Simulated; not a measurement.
# Os(0001) / 3 × (3 Re(0001), 3 Os(0001)) / Os(0001): do interface resistances add?, part 2 of 2

Do coherent reflections add up in Os(0001) / 3 × (3 Re(0001), 3 Os(0001)) / Os(0001)?

unnamed code; plane-wave DFT, PBE, PAW files; ballistic transport by layer matching (Landauer), zero bias.

So far. Step 2 (With 3 films): The lead's potential steps by 26 meV from period to period, which the log calls too much for a lead. The program estimates the junction's conductance to 5.5 % from the k-mesh, 0.6 % from the leads' distance from neutral and 98 % from their steps; more lead layers would test the latter. Step 3 (With 4 films, bilayers 4): The conductance of the junction is 8.3e14 S/m², 2.2 % under the 8.5e14 S/m² of the last finished run, within the error estimates, leads' steps apart, of 43 and 5.7 %.

### 4. With 5 films, bilayers 5

The stack now holds 5 films; the k-mesh follows the cell, and the energies span -0.27 to 0.27 eV.

System of this step: Os(0001) / 5 × (3 Re(0001), 3 Os(0001)) / Os(0001). The cell holds 36 atoms: 21 Os and 15 Re. Cell: a = 2.734 Å, b = 2.734 Å, c = 79.450 Å, α = 90.0°, β = 90.0°, γ = 120.0°. It derives from Os and Re. Regions: lead, 9 atoms (9 Os); films, 27 atoms (15 Re and 12 Os). The structure is stacked along c, and the current runs across the ab planes.

Contents of input.yaml:

```yaml
crystal:
  lattice:
    - [2.7341, 0.0, 0.0]
    - [-1.36705, 2.3678000565, 0.0]
    - [0.0, 0.0, 79.44959057]
  atoms:
    - { symbol: Os, position: [0.3333333333, 0.6666666667, 0.0135925811] }
    - { symbol: Os, position: [0.6666666667, 0.3333333333, 0.0407777432] }
    - { symbol: Os, position: [0.3333333333, 0.6666666667, 0.0679629053] }
    - { symbol: Os, position: [0.6666666667, 0.3333333333, 0.0951480674] }
    - { symbol: Re, position: [0.3333333333, 0.6666666667, 0.1230443683] }
    - { symbol: Re, position: [0.6666666667, 0.3333333333, 0.151651808] }
    - { symbol: Re, position: [0.3333333333, 0.6666666667, 0.1802592477] }
    - { symbol: Os, position: [0.6666666667, 0.3333333333, 0.2081555486] }
[... 24 atom lines left out ...]
    - { symbol: Os, position: [0.3333333333, 0.6666666667, 0.9048519326] }
    - { symbol: Os, position: [0.6666666667, 0.3333333333, 0.9320370947] }
    - { symbol: Os, position: [0.3333333333, 0.6666666667, 0.9592222568] }
    - { symbol: Os, position: [0.6666666667, 0.3333333333, 0.9864074189] }
kpoints:
  mp_grid: { grid: [16, 16, 1] }
hamiltonian:
  xc: pbe
scf:
  occupations: { method: fermi_dirac, width: 0.1 }
output:
  transmission:
    leads: [[0, 2]]
    kmesh: [30, 30]
    e_range: [-0.27, 0.27]
    de: 0.036
  write_potential: true
  write_density: true
  volumetric_format: npy
```

The run is started by

```console
$ dft run input.yaml --threads 4 --pin off --max-ram 8192MiB --backend cpu --events-out ev --progress --plain --runs-dir out
```

Elapsed: 8.6 min, on 4 threads of Arm Neoverse V1, shared host; peak memory 5.5 GiB.

Numbers from this step:

```yaml
free_energy: -402097.4781 eV
energy_at_zero_smearing: -402097.0711 eV
fermi_energy: 25.17 eV
step_of_the_lead_s_potential: 26.1 meV
conductance_of_the_junction: 8.14e14 S/m²
junction_conductance_per_cell: 0.6798 G₀
estimated_errors_of_the_junction_s_conductance: 0.9, 0.8, 6.1, 24.9, 1.1 % (energy step, band edges, k-mesh, leads' steps, distance from neutral)
area_resistance_that_the_stack_adds_contact_term_taken_off_spin_by_spin: 0.5341 fΩ m²
```

Per spin. Table of transmission, zone mean by energy, zero at the Fermi level:

| energy (eV) | transmission, zone mean |
| --- | --- |
| -0.270 | 0.679 |
| -0.234 | 0.686 |
| -0.198 | 0.662 |
| -0.162 | 0.656 |
| -0.126 | 0.680 |
| -0.090 | 0.635 |
| -0.054 | 0.625 |
| -0.018 | 0.639 |
| 0.018 | 0.714 |
| 0.054 | 0.757 |
| 0.090 | 0.724 |
| 0.126 | 0.739 |
| 0.162 | 0.790 |
| 0.198 | 0.766 |
| 0.234 | 0.746 |
| 0.270 | 0.751 |

The conductance of the junction is 8.1e14 S/m², 2.2 % under the 8.3e14 S/m² of the last finished run, within the error estimates, leads' steps apart, of 5.7 and 6.1 %. The estimate from the leads' steps, 25 %, is larger still.

### 5. All levels side by side

Times are for 4 threads of Arm Neoverse V1, shared host. Results by setting:

| no. | bilayers | area resistance that the stack adds (contact term taken off, spin by spin) (fΩ m²) | conductance of the junction (S/m²) | time | memory (GiB) |
| --- | --- | --- | --- | --- | --- |
| 1 | 3 | 0.4810 | 8.50e14 | 4.6 min | 2.7 |
| 2 | 4 | 0.5075 | 8.32e14 | 4.8 min | 4.1 |
| 3 | 5 | 0.5341 | 8.14e14 | 8.6 min | 5.5 |

### 6. With 4 films

The same run once more with an input made wrong on purpose.

This step: plane-wave DFT, PBE, PAW files; ballistic transport by layer matching (Landauer), zero bias; changed: output.transmission.leads = [[0, 15], [1, 29]], scf.max_iter = 100.

System of this step: Os(0001) / 4 × (3 Re(0001), 3 Os(0001)) / Os(0001). The cell holds 30 atoms: 18 Os and 12 Re. Cell: a = 2.734 Å, b = 2.734 Å, c = 66.151 Å, α = 90.0°, β = 90.0°, γ = 120.0°. It derives from Os and Re. Regions: lead, 9 atoms (9 Os); films, 21 atoms (12 Re and 9 Os). The structure is stacked along c, and the current runs across the ab planes.

Contents of input.yaml:

```yaml
crystal:
  lattice:
    - [2.7341, 0.0, 0.0]
    - [-1.36705, 2.3678000565, 0.0]
    - [0.0, 0.0, 66.151492456]
  atoms:
    - { symbol: Os, position: [0.3333333333, 0.6666666667, 0.0163250285] }
    - { symbol: Os, position: [0.6666666667, 0.3333333333, 0.0489750855] }
    - { symbol: Os, position: [0.3333333333, 0.6666666667, 0.0816251425] }
    - { symbol: Os, position: [0.6666666667, 0.3333333333, 0.1142751995] }
    - { symbol: Re, position: [0.3333333333, 0.6666666667, 0.1477793519] }
    - { symbol: Re, position: [0.6666666667, 0.3333333333, 0.1821375998] }
    - { symbol: Re, position: [0.3333333333, 0.6666666667, 0.2164958476] }
    - { symbol: Os, position: [0.6666666667, 0.3333333333, 0.25] }
[... 18 atom lines left out ...]
    - { symbol: Os, position: [0.3333333333, 0.6666666667, 0.8857248005] }
    - { symbol: Os, position: [0.6666666667, 0.3333333333, 0.9183748575] }
    - { symbol: Os, position: [0.3333333333, 0.6666666667, 0.9510249145] }
    - { symbol: Os, position: [0.6666666667, 0.3333333333, 0.9836749715] }
kpoints:
  mp_grid: { grid: [16, 16, 1] }
hamiltonian:
  xc: pbe
scf:
  occupations: { method: fermi_dirac, width: 0.1 }
  max_iter: 100
output:
  transmission:
    leads: [[0, 15], [1, 29]]
    kmesh: [30, 30]
    e_range: [-0.27, 0.27]
    de: 0.036
  write_potential: true
  write_density: true
  volumetric_format: npy
```

It took 0.06 s on 4 threads; peak memory 0.096 GiB.

The input was rejected at the start.

The program's message: “Error: inconsistent input (output.transmission.leads, crystal): the cell holds no crystal of the step of the lead [0, 15]: under three periods repeat by it, and the next like atoms stand elsewhere in …”

The change that led to it: output.transmission.leads = [[0, 15], [1, 29]].

### 7. Summary of results

```yaml
area_resistance_3_films: 0.481 fΩ m²
area_resistance_4_films: 0.507 fΩ m²
area_resistance_5_films: 0.534 fΩ m²
```

In words: The stack adds 0.48 fΩ m² with 3 films and 0.53 fΩ m² with 5. From 4 films on no step exceeds the two runs' error estimates together, so further interfaces add little that these runs resolve. Atoms sit on ideal sites and aren't relaxed. Spin-orbit coupling is left out, which matters for Os and Re. A lead's potential steps by up to 26 meV from period to period, which the log calls too much, so longer leads could move the result. The program's error estimates for the conductances, leads' steps apart, run from 5.7 to 43 %. The program's estimate of the error from the leads' steps alone runs to 98 %. Re(0001) is compressed by 0.97 % in plane to fit Os(0001), at its own atomic volume.

[Logs are printed without paths, hosts, clocks, repeated set-up lines and the standing remarks that a program may print on its own settings, such as how far it seeks lower states.]

[Hosts, paths, dates, database ids (printed as entryN), source tags and the programs' standing remarks are cut or masked in the printed files.]
